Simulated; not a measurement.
## Band gap of WTe2/WTe2 (multilayer of trigonal-prismatic sheets) from density functionals to GW

Wanted: a ladder of band gaps for WTe2/WTe2 (multilayer of trigonal-prismatic sheets), cheapest first.

Program: an electronic-structure code. Level of theory: density functionals, hybrids and G0W0, plane waves, PAW. Results are calculated unless marked as measured.

### 1. Set-up

The cell holds 6 atoms: 2 W and 4 Te. Cell: a = 3.443 Å, b = 3.443 Å, c = 43.900 Å, α = 90.0°, β = 90.0°, γ = 120.0°. Regions: layer 1 (WTe2), 3 atoms (1 W and 2 Te); layer 2 (WTe2), 3 atoms (1 W and 2 Te). Vacuum lies along c.

The structure was relaxed with PBEsol-D3(BJ). The runs that relaxed it are not among those shown. Spin-orbit coupling is left out unless a step names it. The default PAW set here is soft_2. Its files were made with PBE. The Coulomb interaction is cut off across the vacuum.

### 2. PBEsol on the 6×6×1 mesh

The cheap functional maps the bands first; the places of the edges decide which points the dearer methods must see.

This step: DFT, PBEsol, plane waves, PAW.

input.yaml reads:

```yaml
crystal:
  lattice:
    - [3.4430240808, 0.0, 0.0]
    - [-1.7215120404, 2.9817463198, 0.0]
    - [0.0, 0.0, 43.9]
  atoms:
    - { symbol: W, position: [0.3333333333, 0.6666666667, 0.4237814012] }
    - { symbol: Te, position: [0.6666666667, 0.3333333333, 0.4653932267] }
    - { symbol: Te, position: [0.6666666667, 0.3333333333, 0.3822374174] }
    - { symbol: W, position: [0.6666666667, 0.3333333333, 0.5762185988] }
    - { symbol: Te, position: [0.3333333333, 0.6666666667, 0.6177625826] }
    - { symbol: Te, position: [0.3333333333, 0.6666666667, 0.5346067733] }
  periodic: [true, true, false]
kpoints:
  mp_grid: { grid: [6, 6, 1] }
  band_path:
    path:
      - [0, 0, 0]
      - [0.5, 0, 0]
      - [0.3333333333333, 0.3333333333333, 0]
      - [0, 0, 0]
    npoints: 10
hamiltonian:
  xc: pbesol
scf:
  occupations: { method: fermi_dirac, width: 0.02 }
  n_extra_bands: 6
output:
  eigenvalues: true
  write_density: true
  write_potential: true
  elf: true
  volumetric_format: npy
```

Command:

```sh
$ dft run input.yaml --threads 3 --pin off --max-ram 92160MiB --backend cuda --events-out ev --progress --plain --runs-dir out --devices 1 --max-vram 13GiB
```

Numbers of over 12 decimals in the logs are rounded to 6 here.

The program printed:

```text
scf.n_extra_bands = 6 over 46 filled bands (N_el = 92.0): the run solves 52 bands
GPUs: using 1 of 1 available (devices: 1).
Engine: dft, x86_64-unknown-linux-gnu
Pseudopotentials: kind: paw
Pseudopotential: W, paw, valence charge 14, recommended cutoff 420 eV (normal), W.paw
Pseudopotential: Te, paw, valence charge 16, recommended cutoff 420 eV (normal), Te.paw
Functional definition: PBEsol
  exchange = pbesol_x
  correlation = pbesol_c
device memory: the entry about to start is reckoned to put 5.9 GiB on a device that reports 32.1 GiB free (of which the cap on the GPU budget leaves the run 13.0 GiB)
GPU FFT provider: cuFFT
GPU libraries: cuBLAS 13.8.2, cuFFT 12.4.0, cuSOLVER 12.3.4
Crystal: 6 atoms, lattice volume = 450.687 Å³
Basis set: ecut = 420 eV, 8739 PW (Γ)
Bands: 52, of which v1, the nominal top of the filled ones, is band 46 counted from 1 (45 counted from 0)
Symmetry: 12 space group operations
Space group: P-3m1 (ITA 164), of the structure as read, at distance tolerance 7.7e-5 Å
k-points: 7 of 36
Non-local potential: W, projectors of the file, l = 0: 3, l = 1: 2, l = 2: 2, l = 3: 1
Non-local potential: Te, projectors of the file, l = 0: 2, l = 1: 2, l = 2: 2, l = 3: 2
PAW form: soft (Blöchl's): semilocal exchange-correlation on the pseudo side does not see the compensation charge
PAW frozen core: W, regenerated for the run's functional, and the local potential with it (the file was generated under x = pbe(κ = 0.804, μ = 0.219515), c = pbe(β = 0.066725))
PAW frozen core: Te, regenerated for the run's functional, and the local potential with it (the file was generated under x = pbe(κ = 0.804, μ = 0.219515), c = pbe(β = 0.066725))
PAW one-centre angular grid: W, 590 points (default); XC on 64 Gauss nodes
PAW one-centre angular grid: Te, 590 points (default); XC on 64 Gauss nodes
Initial density: superposition of atomic densities (neutral atoms: chi_scale 0, normalization atom), corrected by the library's trained network
Initial wavefunctions: pseudopotential atomic-orbital guess
GPU buffer pool allocated for 172800 grid points (all kernels)
GPU transforms: local potential and band sums: pruned to the plane-wave sphere, on 24×24×300
Functional: x = pbesol(κ = 0.804, μ = 0.123457), c = pbesol(β = 0.046)
SCF iter   1: F=—  HF=-48119.561796 eV  |F-HF|=—  |Δ(HF+E_count)|=         —  Δρ=2.82e-3  dr2=5.34e-2  ethr=1.77e-3  ⟨swp⟩=14.4  Hψ=2187  notcnv=0
preconditioner: auto → Resta (q_TF=auto, 2.094 Å⁻¹)  ε∞=3.2  [insulator: Δε(μ)=0.896 eV  Ē_g=7.034 eV  σ=0.020 eV  W_gap=1.00  n_scr=28 (ndim 8)  ℏωp=10.5 eV  f_vac=0.675  D(μ)=0.00/eV (n_scr^D=0)  ε∞_Penn≈3.2  vacuum switching on, ρ_ref=3.6e-3 e/Å³]
SCF iter   2: F=—  HF=-48119.561837 eV  |F-HF|=—  |Δ(HF+E_count)|=   4.10e-5  Δρ=1.61e-3  dr2=5.77e-2  ethr=5.81e-5  ⟨swp⟩=4.9  Hψ=852  notcnv=0  defer=10
SCF iter   3: F=—  HF=-48119.559909 eV  |F-HF|=—  |Δ(HF+E_count)|=   1.93e-3  Δρ=1.06e-3  dr2=1.10e-2  ethr=5.81e-5  ⟨swp⟩=3.7  Hψ=562  notcnv=0  defer=10
SCF iter   4: F=—  HF=-48119.560690 eV  |F-HF|=—  |Δ(HF+E_count)|=   7.81e-4  Δρ=4.16e-4  dr2=1.39e-3  ethr=1.20e-5  ⟨swp⟩=2.6  Hψ=534  notcnv=0  defer=10
SCF iter   5: F=—  HF=-48119.561055 eV  |F-HF|=—  |Δ(HF+E_count)|=   3.65e-4  Δρ=1.55e-4  dr2=3.96e-4  ethr=1.51e-6  ⟨swp⟩=3.1  Hψ=611  notcnv=0  defer=10
SCF iter   6: F=—  HF=-48119.560675 eV  |F-HF|=—  |Δ(HF+E_count)|=   3.80e-4  Δρ=3.91e-5  dr2=1.45e-5  ethr=4.30e-7  ⟨swp⟩=3.0  Hψ=549  notcnv=0  defer=10
SCF iter   7: F=—  HF=-48119.561496 eV  |F-HF|=—  |Δ(HF+E_count)|=   8.21e-4  Δρ=1.65e-5  dr2=3.33e-6  ethr=1.58e-8  ⟨swp⟩=3.6  Hψ=825  notcnv=0  defer=10
SCF iter   8: F=—  HF=-48119.561498 eV  |F-HF|=—  |Δ(HF+E_count)|=   1.58e-6  Δρ=4.63e-6  dr2=2.42e-7  ethr=3.62e-9  ⟨swp⟩=3.0  Hψ=536  notcnv=0  defer=10
SCF iter   9: F=-48119.561498 eV  HF=-48119.561498 eV  |F-HF|=7.87e-9  |Δ(HF+E_count)|=   1.05e-7  Δρ=1.31e-6  dr2=2.10e-8  ethr=1.09e-10  ⟨swp⟩=14.4  Hψ=1410  notcnv=0
SCF 1 converged in 9 iterations: F = -48119.561498 eV  dr2 = 2.10e-8
[...]
device memory: the entry about to start is reckoned to put 4.2 GiB on a device that reports 31.4 GiB free (of which the cap on the GPU budget leaves the run 13.0 GiB)
NSCF: frozen V_eff on 31 k-points
WARN: The output density's exchange-correlation potential varies sharply where the density is thin. Do not read a vacuum level from v_tot or v_xc, or from such a field of the output density. On a cell that repeats whose density bears no net charge and no dipole along the vacuum's axis use v_es (v_loc + v_h of the components); under efield.dipole_correction with no amplitude use v_es + v_field, which holds any externa [...]
SCF converged after 9 iterations
Free energy (F): -48119.561498 eV
Harris-Foulkes:  -48119.561498 eV  (|F-HF|=7.87e-9)
Internal energy: -48119.561498 eV  (E = F + TS)
E sigma→0 (E₀):  -48119.561498 eV
Fermi energy:    -4.098279 eV
--- Per-component energies (eV) ---
  E_band       = -2815.306782
  E_kinetic    = 1634.550509
  E_local      = -506008.591478  (includes V_loc(G=0)·N_el)
  E_nonlocal   = -1221.369819
  E_hartree    = 252729.588230
  E_xc         = -1027.878735
  E_vxc        = -899.298748  (∫ρ·V_xc dr)
  E_paw        = -35213.986920  (= ΣΔE_a)
  E_vpaw       = -1779.691128  (= ΣTr[D̂ρ^β])
  E_aug_tail   = -0.000874  (compensation charges beyond the density's cutoff)
  E_ewald      = 240986.184743
  E_core_change = 1.942845  (= ΣΔE_core)
  E_smearing   = -0.000000  (= −TS)
  E_closure    = -0.000000  (closes the sum)
  Σ components = -48119.561498   (vs F -48119.561498, Δ=0.00e0)
--- Band table (eV; the first three rows and the last of 7) ---
  k-point 0: bands = [... 42 lower, -5.4794, -5.4402, -5.4402, -4.5456, -1.4250 (-1.4250°), -1.4250 (-1.4250°), -1.2581, -1.2581, ... 2 higher]
  k-point 1: bands = [... 42 lower, -5.8926, -5.6688, -5.5846, -5.0369, -2.6090, -2.4371, -2.1561, -2.0159, ... 2 higher]
  k-point 2: bands = [... 42 lower, -6.0651, -5.8854, -5.4053, -5.2489, -3.1653, -2.8506, -2.6980, -2.4928, ... 2 higher]
  k-point 6: bands = [... 42 lower, -6.7023, -6.7023, -4.8969, -4.6204, -3.3309, -3.3309, -3.2083, -2.3940, ... 2 higher]
  ° read free of the cell's end (the report's vacuum.weakly_bound_levels)
```

Wall time 8.1 s (1 × NVIDIA H100 80GB HBM3 (shared by 6 runs) with 3 threads of AMD EPYC 7R13 (Zen 3), shared host); peak memory 1 GiB; 7.7 s of CPU time.

Numbers from this step:

```yaml
filled_bands: 46
gap: 0.8433 eV
valence_top_at: Γ
conduction_bottom_at: k = (0.200, 0.200, 0.000)
least_direct_gap: 1.290 eV
cell_height: 43.90 Å
thickness_between_outer_atoms: 10.34 Å
ionisation_potential_top_face: 4.546 eV
electron_affinity_top_face: 3.702 eV
```

The gap is indirect, with the least direct gap 0.45 eV higher.

### 3. PBEsol+SOC on the 6×6×1 mesh

Spin-orbit coupling can split or shift the edges; a non-collinear run measures by how much.

This step: DFT, PBEsol with spin-orbit coupling, plane waves, PAW.

input.yaml, the sections that differ from step 2:

```yaml
kpoints:
  mp_grid: { grid: [6, 6, 1] }
  band_path:
    path:
      - [0.0, 0.0, 0.0]
      - [0.5, 0.0, 0.0]
      - [0.3333333333, 0.3333333333, 0.0]
      - [0.2, 0.2, 0.0]
    npoints: 1
scf:
  occupations: { method: fermi_dirac, width: 0.02 }
  n_extra_bands: 12
magnetization:
  noncollinear: true
  spin_orbit: true
output:
  eigenvalues: true
# crystal, hamiltonian: as in step 2
```

The program printed:

```text
[...]
GPUs: using 1 of 1 available (devices: 1).
[...]
non-collinear run that drives no moment, with spin-orbit: no starting moment large enough to seed its density (crystal.atoms[].spin), no starting occupations that ask for one, no magnetisation constraint and no magnetic field, so the semilocal B_xc is pinned to zero
[...]
GPU FFT provider: cuFFT
GPU libraries: cuBLAS 13.8.2, cuFFT 12.4.0, cuSOLVER 12.3.4
Crystal: 6 atoms, lattice volume = 450.687 Å³
Basis set: ecut = 420 eV, 8739 PW (Γ)
Bands: 104, of which v1, the nominal top of the filled ones, is band 92 counted from 1 (91 counted from 0)
Symmetry: 12 space group operations + 12 with time reversal
[...]
k-points: 7 of 36
Projection manifold: j_resolved (fully-relativistic pseudo-atomic orbitals)
[...]
GPU buffer pool allocated for 172800 grid points (all kernels)
[...]
site 2: m = (+0.0000, +0.0000, +0.0000) μB, |m| = 0.0000 μB  (R = 1.11 Å)
  site 3: m = (+0.0000, +0.0000, +0.0000) μB, |m| = 0.0000 μB  (R = 1.11 Å)
  site 4: m = (+0.0000, +0.0000, +0.0000) μB, |m| = 0.0000 μB  (R = 1.11 Å)
  site 5: m = (+0.0000, +0.0000, +0.0000) μB, |m| = 0.0000 μB  (R = 1.11 Å)
Free energy (F): -48178.388126 eV
[...]
Internal energy: -48178.388126 eV  (E = F + TS)
E sigma→0 (E₀):  -48178.388126 eV
Fermi energy:    -4.024875 eV
[...]
--- Band table (eV; the first three rows and the last of 7) ---
  k-point 0: bands = [... 88 lower, -5.1849, -5.1849, -4.4457, -4.4457, -1.7702 (-1.7702°), -1.7702 (-1.7702°), -1.6319 (-1.6319°), -1.6319 (-1.6319°), ... 8 higher]
  k-point 1: bands = [... 88 lower, -5.4137, -5.4137, -4.9556, -4.9556, -2.5968, -2.5968, -2.4167, -2.4167, ... 8 higher]
  k-point 2: bands = [... 88 lower, -5.3204, -5.3204, -5.1745, -5.1745, -3.1398, -3.1398, -2.8378, -2.8378, ... 8 higher]
  k-point 6: bands = [... 88 lower, -4.9884, -4.9884, -4.4658, -4.4658, -3.4547, -3.4547, -3.3156, -3.3156, ... 8 higher]
  ° read free of the cell's end (the report's vacuum.weakly_bound_levels)
[key lines of the parts left out:]
SCF converged after 10 iterations
Magnetization: |M| = 0.0000 μB,  M = (+0.0000, +0.0000, +0.0000) μB
```

The job ended after 11 s (1 × NVIDIA H100 80GB HBM3 (shared by 6 runs) with 3 threads; peak memory 1.2 GiB; 7.4 s of CPU time).

This step gave:

```yaml
gap: 0.7465 eV
valence_top_at: Γ
conduction_bottom_at: k = (0.200, 0.200, 0.000)
least_direct_gap: 1.011 eV
cell_height: 43.90 Å
thickness_between_outer_atoms: 10.34 Å
ionisation_potential_top_face: 4.446 eV
electron_affinity_top_face: 3.699 eV
```

The gap stands −0.10 eV against PBEsol.

### 4. HSE06 on the 6×6×1 mesh

HSE06 mixes in a quarter of exact exchange at short range. Exchange couples all pairs of k points, which makes a full band path dear, so levels are read on the mesh and at chosen points.

This step: DFT, HSE06, plane waves, PAW.

input.yaml: that of step 3 with these lines changed.

```diff
@@ -23,9 +23,6 @@
 hamiltonian:
-  xc: pbesol
+  xc: hse06
 scf:
-  occupations: { method: fermi_dirac, width: 0.02 }
-  n_extra_bands: 12
-magnetization:
-  noncollinear: true
-  spin_orbit: true
+  occupations: { method: fixed }
+  n_extra_bands: 6
 output:
```

The program printed:

```text
[...]
GPUs: using 1 of 1 available (devices: 1).
[...]
davidson cushion auto → on  (no smearing: the cushion is to keep the highest requested band from converging to the state above it; pin scf.eigensolver.cushion to override)
[...]
GPU FFT provider: cuFFT
GPU libraries: cuBLAS 13.8.2, cuFFT 12.4.0, cuSOLVER 12.3.4
Crystal: 6 atoms, lattice volume = 450.687 Å³
Basis set: ecut = 420 eV, 8739 PW (Γ)
[...]
k-point 0: bands = [... 42 lower, -5.8538, -5.8069, -5.8069, -4.7748, -1.0818, -1.0818, -0.8968, -0.8968, ... 2 higher]
  k-point 1: bands = [... 42 lower, -6.3330, -6.0898, -5.9526, -5.3383, -2.3135, -2.1403, -1.8076, -1.6813, ... 2 higher]
  k-point 2: bands = [... 42 lower, -6.4919, -6.3017, -5.8087, -5.6342, -2.9035, -2.5667, -2.4321, -2.2096, ... 2 higher]
  k-point 6: bands = [... 42 lower, -7.2713, -7.2713, -5.1332, -4.8319, -3.0868, -3.0868, -2.9769, -2.0747, ... 2 higher]
  the weakly bound empty levels are not read free of the cell's end (exact_exchange)
[key lines of the parts left out:]
Free energy (F): -48709.366830 eV
Fermi energy:    -4.774770 eV
```

Run time: 50 s. Hardware: 1 × NVIDIA H100 80GB HBM3 (shared by 6 runs) with 3 threads; peak memory 2 GiB.

Numbers from this step:

- gap: 1.249 eV
- valence top at: Γ
- conduction bottom at: k = (0.200, 0.200, 0.000)
- least direct gap: 1.745 eV
- ionisation potential (top face): 4.775 eV
- electron affinity (top face): 3.526 eV

The gap stands +0.41 eV against PBEsol.

### 5. G0W0@PBEsol, 9×9×1 mesh, 599 empty bands, screening to 70 eV

Now the one-shot GW correction: screening in the RPA, then the self-energy of the levels asked for.

This step: G0W0 on PBEsol, plane waves, PAW.

input.yaml: that of step 4 with these lines changed.

```diff
@@ -14,16 +14,13 @@
 kpoints:
-  mp_grid: { grid: [6, 6, 1] }
-  band_path:
-    path:
-      - [0.0, 0.0, 0.0]
-      - [0.5, 0.0, 0.0]
-      - [0.3333333333, 0.3333333333, 0.0]
-      - [0.2, 0.2, 0.0]
-    npoints: 1
+  mp_grid: { grid: [9, 9, 1] }
 hamiltonian:
-  xc: hse06
+  xc: pbesol
 scf:
   occupations: { method: fixed }
-  n_extra_bands: 6
-output:
-  eigenvalues: true
+  convergence: { dr2_threshold: 1.0e-10 }
+gw:
+  n_empty_bands: 599
+  ecut_chi: 70.0
+  qp_bands: [v2, c2]
+  qp_kpoints: band_edges
+  screening: { model: contour_deformation }
```

The program printed:

```text
GPUs: using 1 of 1 available (devices: 1).
[...]
GPU FFT provider: cuFFT
GPU libraries: cuBLAS 13.8.2, cuFFT 12.4.0, cuSOLVER 12.3.4
Crystal: 6 atoms, lattice volume = 450.687 Å³
Basis set: ecut = 420 eV, 8739 PW (Γ)
Bands: 56, of which v1, the nominal top of the filled ones, is band 46 counted from 1 (45 counted from 0)
[... 1 set-up line as in the run before ...]
[...]
k-points: 12 of 81
[...]
1    48     -1.9277   -12.7498    -3.7639   -17.0369  0.7410    -1.3946    -1.4045  root
[...]
11    45     -4.9003   -16.9728     0.3522   -16.6329  0.7326    -4.8880    -4.8880  root
    11    46     -4.6239   -17.5364     0.1732   -17.4267  0.7325    -4.5605    -4.5604  root
    11    47     -3.3328   -14.9959    -3.6664   -19.1973  0.7261    -2.7902    -2.7978  root
    11    48     -3.3328   -14.9959    -3.6664   -19.1973  0.7261    -2.7902    -2.7978  root
[key lines of the parts left out:]
SCF converged after 13 iterations
Free energy (F): -48119.566555 eV
Fermi energy:    -4.546095 eV
```

The job ended after 98 s (1 × NVIDIA H100 80GB HBM3 (shared by 6 runs) with 3 threads; peak memory 3.2 GiB; 2.8 min of CPU time).

This step gave:

* bands summed: 645
* plane waves in the screening matrix: 629
* G0W0 gap on the mesh: 1.338 eV
* k of the valence top: 0, 0, 0
* k of the conduction bottom: 0.2222, 0.2222, 0
* starting gap on the mesh: 0.9584 eV
* least direct G0W0 gap on the computed points: 1.763 eV

The gap on the mesh goes from 0.96 eV to 1.34 eV, a correction of +0.38 eV. Between the two edge states, bare exchange in place of the xc potential would open the gap by 4.09 eV, and correlation takes back 3.71 eV. The start differs from the 0.84 eV found before because this mesh misses an edge.

### 6. The ladder

Times are wall times on 1 × NVIDIA H100 80GB HBM3 (shared by 6 runs) with 3 threads of AMD EPYC 7R13 (Zen 3), shared host, good to a factor of about two. G0W0 rows are gaps on the mesh, lowered by the amount that the mesh misses the start's edges, a rough step that assumes the same correction there, and left as they are where G0W0 moved an edge. Each GW time includes its own self-consistent start, and the row with a band path holds that path's cost.

```
      level   mesh  empty bands, cutoff  gap (eV)  least direct gap (eV)   time
     PBEsol  6×6×1                    -      0.84                   1.29  8.1 s
 PBEsol+SOC  6×6×1                    -      0.75                   1.01   11 s
      HSE06  6×6×1                    -      1.25                   1.75   50 s
G0W0@PBEsol  9×9×1           599, 70 eV      1.22                      -   98 s
```

### 7. Summary of results

```json
{
 "PBEsol": "0.84 eV",
 "PBEsol+SOC": "0.75 eV",
 "HSE06": "1.25 eV",
 "G0W0@PBEsol": "1.22 eV (645 bands)",
 "how G0W0 is read": "gap on the mesh, lowered by the amount that the mesh misses the start's edges, a rough step that assumes the same correction there",
 "known limits": "not at the basis limit; coarse mesh for a sheet; no spin-orbit coupling"
}
```

In words: The lowest rung within 0.25 eV of G0W0@PBEsol is HSE06 (1.25 eV). Of the functionals, HSE06 lies nearest G0W0@PBEsol (+0.03 eV). Spin-orbit coupling changes the PBEsol gap by −0.10 eV; only rows marked SOC hold it. Bands and cutoff are finite, so the gap is not at the basis limit. The miss can reach some tenths of an eV and take either sign; the mesh is an error of its own. The mesh in the plane is coarse for a sheet; gap and any exciton binding can still move on denser ones.

[Paths, hosts, dates, memory and timing lines, banners, echoed tables and standing remarks are left out of the program output.]

[Logs are printed without paths, hosts, clocks, repeated set-up lines and the standing remarks that a program may print on its own settings, such as how far it seeks lower states.]

[Runs of the session that timed out or met a known fault of the program may be left out.]

[Cells called generated may have been cut or substituted from an entry of the Crystallography Open Database or the Materials Project.]

[Hosts, paths, dates, database ids (printed as entryN), source tags and the programs' standing remarks are cut or masked in the printed files.]
